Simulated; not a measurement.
The compound is TcSe2 (1T sheet).

The cell holds 3 atoms: 1 Tc and 2 Se. Its edges and angles: a = 3.100 Å, b = 3.100 Å, c = 29.947 Å, α = 90.0°, β = 90.0°, γ = 120.0°. Vacuum lies along c.

```xyz
3
Lattice="2.1919 -2.1919 0.0000 -2.1919 0.0000 -2.1919 17.2899 17.2899 -17.2899" Properties=species:S:1:pos:R:3
Tc    5.5060    5.5060   -5.5060
Se    5.7841    5.7841   -7.9760
Se    5.2279    3.0361   -5.2279
```

The structure was relaxed with LDA. The structure was generated from a model, not taken from a measurement. The runs that relaxed it are not among those shown. The program's search for lower electronic states was switched off, so nothing shows that the state found is the lowest. PAW set soft_2, made with PBE.

A constrained-RPA run (non-magnetic LDA; Tc t2g + anion p, bands v8 to c1, 6×6×1 mesh, medium accuracy) builds 9 functions on bands 8.8 eV wide, with 15.0 electrons in the window. The bare on-site interaction is 13.9 eV and the bare J 0.54 eV.

What U and J survive the screening?

On the Tc t2g shell, U = 3.45 eV (25 % of the bare value), U′ = 2.65 eV, J = 0.39 eV.

The parent state is non-magnetic and the interaction static (zero frequency); U depends on the window and the orbitals, so it belongs to this model alone. A window that holds the anion p bands defines a model with explicit ligands; its U belongs to that model and is not the U of DFT+U.

Measured cost: 8.4 min on 4 threads of Arm Neoverse V1, shared host (SCF and constrained RPA, LDA, TcSe2, 3 atoms, k-mesh 12×12×1, cutoff 500 eV, screening k-mesh 6×6×1).

[Paths, hosts, dates, memory and timing lines, banners, echoed tables and standing remarks are left out of the program output.]

[Logs are printed without paths, hosts, clocks, repeated set-up lines and the standing remarks that a program may print on its own settings, such as how far it seeks lower states.]

[Runs of the session that timed out or met a known fault of the program may be left out.]

[Hosts, paths, dates, database ids (printed as entryN), source tags and the programs' standing remarks are cut or masked in the printed files.]
